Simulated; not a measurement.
**Screened interactions in KCrF3 (cubic perovskite) (Pm-3m)**

Wanted: the parameters of a Hubbard-Kanamori model for KCrF3 (cubic perovskite) (Pm-3m).

Main program and level: unnamed code; non-magnetic LDA, then constrained RPA, plane waves, PAW.

The structure was built from a prototype and need not be the compound's stable phase.

## 1. The structure

The structure is cubic, space group Pm-3m (No. 221). Conventional cell: a = 3.901 Å, b = 3.901 Å, c = 3.901 Å, α = 90.00°, β = 90.00°, γ = 90.00°. Nearest to K lie 12 F at 2.76 Å. Nearest to Cr lie 6 F at 1.95 Å. Nearest to F lie 2 Cr at 1.95 Å and 4 K at 2.76 Å. Farther neighbours and most contacts between anions are not listed.

As a file:

```cif
data_structure
_symmetry_space_group_name_H-M 'Pm-3m'
_symmetry_Int_Tables_number 221
_cell_length_a 3.9009
_cell_length_b 3.9009
_cell_length_c 3.9009
_cell_angle_alpha 90.000
_cell_angle_beta 90.000
_cell_angle_gamma 90.000
_cell_volume 59.36
loop_
_atom_site_label
_atom_site_type_symbol
_atom_site_symmetry_multiplicity
_atom_site_Wyckoff_symbol
_atom_site_fract_x
_atom_site_fract_y
_atom_site_fract_z
_atom_site_occupancy
K1 K 1 a 0.00000 0.00000 0.00000 1
Cr1 Cr 1 b 0.50000 0.50000 0.50000 1
F1 F 3 c 0.00000 0.50000 0.50000 1
```

The structure was relaxed with LDA. The structure type comes from a generator and need not be one that this composition takes. The structure was generated from a model, not taken from a measurement. The runs that relaxed it are not among those shown. The program's search for lower electronic states was switched off, so nothing shows that the state found is the lowest. The default PAW set here is soft_2. Its files were made with PBE.

## 2. LDA bands and orbital weights

This step: DFT, LDA, plane waves, PAW.

Input file input.yaml:

```yaml
crystal:
  lattice:
    - [0.0, -3.90088597, 0.0]
    - [0.0, 0.0, 3.90088597]
    - [-3.90088597, 0.0, 0.0]
  atoms:
    - { symbol: K, position: [0.0, 0.0, 0.0] }
    - { symbol: Cr, position: [0.5, 0.5, 0.5] }
    - { symbol: F, position: [0.5, 0.5, 0.0] }
    - { symbol: F, position: [0.5, 0.0, 0.5] }
    - { symbol: F, position: [0.0, 0.5, 0.5] }
kpoints:
  mp_grid: { grid: [6, 6, 6] }
  band_path:
    path:
      - [[0.0, 0.0, 0.0], [0.0, 0.5, 0.0], [0.5, 0.5, 0.0], [0.0, 0.0, 0.0], [0.5, 0.5, 0.5], [0.0, 0.5, 0.0]]
      - [[0.5, 0.5, 0.5], [0.5, 0.5, 0.0]]
    npoints: 10
hamiltonian:
  xc: lda
scf:
  occupations: { method: gaussian, width: 0.08 }
  n_extra_bands: 19
  max_iter: 150
  lower_state_search: "off"
output:
  eigenvalues: true
  forces: true
  stress: true
  fatbands: true
  write_density: true
  write_potential: true
  elf: true
  volumetric_format: npy
```

Run with:

```bash
$ dft run input.yaml --threads 4 --pin off --max-ram 9216MiB --backend cpu --events-out ev --progress --plain --runs-dir out
```

Numbers of over 12 decimals in the logs are rounded to 6 here.

What it wrote:

```text
scf.n_extra_bands = 19 over 22 filled bands (N_el = 44.0): the run solves 41 bands
Engine: dft, x86_64-unknown-linux-gnu
Pseudopotentials: kind: paw
Pseudopotential: K, paw, valence charge 9, recommended cutoff 420 eV (normal), K.paw
Pseudopotential: Cr, paw, valence charge 14, recommended cutoff 420 eV (normal), Cr.paw
Pseudopotential: F, paw, valence charge 7, recommended cutoff 420 eV (normal), F.paw
Functional definition: SPW92
  exchange = slater_x
  correlation = pw_c
Crystal: 5 atoms, lattice volume = 59.359 Å³
Basis set: ecut = 420 eV, 1189 PW (Γ)
Bands: 41, of which v1, the nominal top of the filled ones, is band 22 counted from 1 (21 counted from 0)
Symmetry: 48 space group operations
Space group: Pm-3m (ITA 221), of the structure as read, at distance tolerance 3.9e-5 Å
k-points: 20 of 216
Non-local potential: K, projectors of the file, l = 0: 3, l = 1: 2, l = 2: 2
Non-local potential: Cr, projectors of the file, l = 0: 3, l = 1: 2, l = 2: 3, l = 3: 1
Non-local potential: F, projectors of the file, l = 0: 2, l = 1: 2, l = 2: 1
PAW form: soft (Blöchl's): semilocal exchange-correlation on the pseudo side does not see the compensation charge
PAW frozen core: K, regenerated for the run's functional, and the local potential with it (the file was generated under x = pbe(κ = 0.804, μ = 0.219515), c = pbe(β = 0.066725))
PAW frozen core: Cr, regenerated for the run's functional, and the local potential with it (the file was generated under x = pbe(κ = 0.804, μ = 0.219515), c = pbe(β = 0.066725))
PAW frozen core: F, regenerated for the run's functional, and the local potential with it (the file was generated under x = pbe(κ = 0.804, μ = 0.219515), c = pbe(β = 0.066725))
PAW one-centre angular grid: K, 110 points (default); XC on 64 Gauss nodes
PAW one-centre angular grid: Cr, 590 points (default); XC on 64 Gauss nodes
PAW one-centre angular grid: F, 110 points (default); XC on 64 Gauss nodes
Initial density: superposition of atomic densities (neutral atoms: chi_scale 0, normalization atom), corrected by the library's trained network
Initial wavefunctions: pseudopotential atomic-orbital guess
Functional: x = slater, c = lda
SCF iter   1: F=—  HF=-7203.032251 eV  |F-HF|=—  |Δ(HF+E_count)|=         —  Δρ=2.19e-2  dr2=1.85e-1  ethr=1.77e-3  ⟨swp⟩=5.1  Hψ=3472  notcnv=0  defer=146
preconditioner: auto → LDOS  [insulator: Δε(μ)=0.112 eV  Ē_g=20.623 eV  σ=0.080 eV  W_gap=0.59  n_scr=18 (ndim 8)  ℏωp=28.1 eV  f_vac=0.044  D(μ)=4.75/eV (n_scr^D=56)  ε∞_Penn≈2.9  β→1.0]
SCF iter   2: F=—  HF=-7203.004186 eV  |F-HF|=—  |Δ(HF+E_count)|=   2.81e-2  Δρ=1.76e-2  dr2=8.81e-2  ethr=4.21e-4  ⟨swp⟩=2.0  Hψ=1547  notcnv=0  defer=208
SCF iter   3: F=—  HF=-7202.972753 eV  |F-HF|=—  |Δ(HF+E_count)|=   3.14e-2  Δρ=2.02e-3  dr2=1.75e-3  ethr=2.00e-4  ⟨swp⟩=2.0  Hψ=1205  notcnv=0  defer=208
SCF iter   4: F=—  HF=-7202.972317 eV  |F-HF|=—  |Δ(HF+E_count)|=   4.37e-4  Δρ=6.08e-4  dr2=2.17e-4  ethr=3.97e-6  ⟨swp⟩=2.2  Hψ=885  notcnv=0  defer=208
SCF iter   5: F=—  HF=-7202.972276 eV  |F-HF|=—  |Δ(HF+E_count)|=   4.04e-5  Δρ=3.46e-4  dr2=7.81e-5  ethr=4.94e-7  ⟨swp⟩=2.0  Hψ=744  notcnv=0  defer=208
SCF iter   6: F=—  HF=-7202.972275 eV  |F-HF|=—  |Δ(HF+E_count)|=   1.37e-6  Δρ=1.39e-4  dr2=1.16e-5  ethr=1.77e-7  ⟨swp⟩=1.8  Hψ=654  notcnv=0  defer=208
SCF iter   7: F=—  HF=-7202.972272 eV  |F-HF|=—  |Δ(HF+E_count)|=   3.18e-6  Δρ=3.63e-5  dr2=5.90e-7  ethr=2.63e-8  ⟨swp⟩=2.0  Hψ=938  notcnv=0  defer=208
SCF iter   8: F=-7202.972272 eV  HF=-7202.972272 eV  |F-HF|=6.07e-9  |Δ(HF+E_count)|=   3.40e-8  Δρ=5.10e-6  dr2=1.07e-8  ethr=2.27e-10  ⟨swp⟩=14.6  Hψ=5696  notcnv=0
SCF 1 converged in 8 iterations: F = -7202.972272 eV  dr2 = 1.07e-8
  greatest PAW one-centre occupation: 1.000 electrons in one spin orbital (limit 2), on the Cr atom at site 1 (counted from 0), in its partial waves of l = 0
NSCF: frozen V_eff on 62 k-points
SCF converged after 8 iterations
Free energy (F): -7202.972272 eV
Harris-Foulkes:  -7202.972272 eV  (|F-HF|=6.07e-9)
Internal energy: -7202.956790 eV  (E = F + TS)
E sigma→0 (E₀):  -7202.964531 eV
Entropy (-TS):   -0.015482 eV (-3.096 meV/atom)
Fermi energy:    10.831865 eV
--- Per-component energies (eV) ---
  E_band       = -385.950680
  E_kinetic    = 1217.119273
  E_local      = -3941.284210  (includes V_loc(G=0)·N_el)
  E_nonlocal   = 331.655523
  E_hartree    = 1562.524470
  E_xc         = -505.102994
  E_vxc        = -643.629906  (∫ρ·V_xc dr)
  E_paw        = -2448.841381  (= ΣΔE_a)
  E_vpaw       = -474.861098  (= ΣTr[D̂ρ^β])
  E_aug_tail   = 0.006836  (compensation charges beyond the density's cutoff)
  E_ewald      = -3419.996688
  E_core_change = 0.962380  (= ΣΔE_core)
  E_smearing   = -0.015482  (= −TS)
  E_closure    = -0.000000  (closes the sum)
  Σ components = -7202.972272   (vs F -7202.972272, Δ=0.00e0)
--- Forces (eV/Å), atoms counted from 1 ---
  atom   1  K      0.00000000     0.00000000    -0.00000000
  atom   2  Cr    -0.00000000     0.00000000     0.00000000
  atom   3  F     -0.00000000    -0.00000000     0.00000000
  atom   4  F     -0.00000000    -0.00000000     0.00000000
  atom   5  F     -0.00000000     0.00000000     0.00000000
  max |Σ_I F_I| component: 8.86e-29 eV/Å
--- Stress (GPa, compression-positive) ---
       -0.004603      -0.000000       0.000000
       -0.000000      -0.004603      -0.000000
        0.000000      -0.000000      -0.004603
  P = ⅓ Tr σ = -0.0046 GPa (-0.046 kbar)
--- Band table (eV; the first three rows and the last of 20) ---
  k-point 0: bands = [... 18 lower, 3.7654, 3.7654, 9.8289, 9.8289, 9.8289, 11.1227, 11.1227, 12.1699, ... 15 higher]
  k-point 1: bands = [... 18 lower, 3.6922, 3.6922, 9.8516, 10.0589, 10.0589, 11.1294, 11.4870, 12.6876, ... 15 higher]
  k-point 2: bands = [... 18 lower, 3.5792, 3.5792, 9.8979, 10.5129, 10.5129, 11.1407, 12.0470, 13.9209, ... 15 higher]
  k-point 19: bands = [... 18 lower, 4.1384, 4.1384, 11.3194, 11.3194, 11.3194, 13.6052, 13.6052, 15.1368, ... 15 higher]
```

Run time: 1.2 s. Hardware: 4 threads of Intel Xeon 6975P-C (Granite Rapids), shared host; peak memory 0.46 GiB; 4.3 s of CPU time.

In the SCF lines HF is the Harris–Foulkes energy and dr2 the Hartree energy of the density residual, in eV; the loop may stop once dr2 is under the threshold and the program's other checks hold. Hψ counts applications of the Hamiltonian.

Numbers from this step:

| Item | Value |
| --- | --- |
| pressure | -0.004603 GPa |

The electronic bands at the labelled points (eV, zero at the Fermi level):

```
    point  band 19  band 20  band 21  band 22  band 23  band 24  band 25  band 26
        Γ    -7.07    -7.07    -1.00    -1.00    -1.00     0.29     0.29     1.34
  halfway    -7.20    -7.20    -0.96    -0.55    -0.55     0.30     0.95     2.44
        X    -7.30    -7.30    -0.91    -0.09    -0.09     0.31     1.46     3.86
  halfway    -7.54    -7.01    -0.50    -0.09     0.17     0.68     2.06     4.60
        M    -7.61    -6.72    -0.09    -0.09     0.46     0.79     2.77     4.97
  halfway    -7.44    -7.10    -0.52    -0.52    -0.21     0.61     1.50     3.23
        Γ    -7.07    -7.07    -1.00    -1.00    -1.00     0.29     0.29     1.34
  halfway    -7.19    -7.06    -0.20    -0.19    -0.19     1.50     1.50     3.73
        R    -6.69    -6.69     0.49     0.49     0.49     2.77     2.77     4.30
  halfway    -7.11    -6.96    -0.18     0.15     0.19     1.49     2.21     4.87
        X    -7.30    -7.30    -0.91    -0.09    -0.09     0.31     1.46     3.86
jump to R    -6.69    -6.69     0.49     0.49     0.49     2.77     2.77     4.30
  halfway    -7.04    -6.71     0.17     0.17     0.48     1.79     2.77     4.67
        M    -7.61    -6.72    -0.09    -0.09     0.46     0.79     2.77     4.97
```

Of the projections kept (Cr 3d, F 2p), the largest for each band there; the rest of the weight can lie on other orbitals:

```
point    band 19    band 20     band 21     band 22     band 23     band 24     band 25    band 26
    Γ  F 2p 0.98  F 2p 0.98  Cr 3d 0.99  Cr 3d 0.99  Cr 3d 0.99  Cr 3d 0.90  Cr 3d 0.90          -
    X  F 2p 0.99  F 2p 0.99  Cr 3d 1.00  Cr 3d 0.91  Cr 3d 0.91  Cr 3d 0.90  Cr 3d 0.78  F 2p 0.08
    M  F 2p 0.96  F 2p 1.00  Cr 3d 0.90  Cr 3d 0.90  Cr 3d 0.82  Cr 3d 0.86  Cr 3d 0.76  F 2p 0.07
    Γ  F 2p 0.98  F 2p 0.98  Cr 3d 0.99  Cr 3d 0.99  Cr 3d 0.99  Cr 3d 0.90  Cr 3d 0.90          -
    R  F 2p 1.00  F 2p 1.00  Cr 3d 0.84  Cr 3d 0.84  Cr 3d 0.84  Cr 3d 0.76  Cr 3d 0.76          -
    X  F 2p 0.99  F 2p 0.99  Cr 3d 1.00  Cr 3d 0.91  Cr 3d 0.91  Cr 3d 0.90  Cr 3d 0.78  F 2p 0.08
```

Electrostatic potential energy in the ac plane at fractional y = 0.500, with atoms of Cr and F within 0.2 Å of it. With pseudopotentials it is smooth inside the atoms' cores, unlike the true potential.

Ten even steps from '_' (-37 eV) to '@' (12 eV), each cell a mean:
```
@@@@@@@@@@==____..**@@@@@@@@
@@@@@@@@@@##==::==%%@@@@@@@@
@@@@@@@@@@@@%%##%%@@@@@@@@@@
@@@@@@@@@@##**++**%%@@@@@@@@
++**@@@@##==::::--++%%@@%%**
__..**%%++::......--**%%==..
____==##==........::++##::__
__..++%%++::......::**%%==__
--==%%%%##--::..::==##@@##==
%%@@@@@@%%##++==++##@@@@@@@@
@@@@@@@@@@%%%%##%%@@@@@@@@@@
@@@@@@@@@@%%++==**@@@@@@@@@@
@@@@@@@@@@==..__..**@@@@@@@@
@@@@@@@@%%--______++@@@@@@@@
```
Columns run along a (3.9 Å; values clipped at the 3rd and 97th percentile), rows up along c (3.9 Å). Atoms in or near the plane, at fractional coordinates: Cr at (0.50, 0.50), F at (0.50, 0.00), F at (0.00, 0.50).

ELF in the ac plane at fractional y = 0.500, with atoms of Cr and F within 0.2 Å of it. It is the smooth field of the valence electrons, not physical close to the nuclei.

Ten even steps from '_' (0.01) to '@' (0.95), each cell a mean:
```
______--**%%##**##%%++::____
______..==##%%%%%%**--______
::..____..--======::..____::
**++::____..____....__..--++
%%%%++....--======::..::**%%
##%%##::..**%%@@%%==..==%%##
==####--..**@@@@@@==__==%%**
**####::..**%%@@%%==__==%%##
%%%%**::..==******--..--##%%
##**--..__..........__..==**
--::..__..::::--::..____..--
______..--**######++::______
______::**%%####%%%%++..____
______--##%%**==##%%**::____
```
Columns run along a (3.9 Å), rows up along c (3.9 Å). Atoms in or near the plane, at fractional coordinates: Cr at (0.50, 0.50), F at (0.50, 0.00), F at (0.00, 0.50).

(Continued in part 2 of 2.)

[Paths, hosts, dates, memory and timing lines, banners, echoed tables and standing remarks are left out of the program output.]

[Logs are printed without paths, hosts, clocks, repeated set-up lines and the standing remarks that a program may print on its own settings, such as how far it seeks lower states.]

[Runs of the session that timed out or met a known fault of the program may be left out.]

[Hosts, paths, dates, database ids (printed as entryN), source tags and the programs' standing remarks are cut or masked in the printed files.]
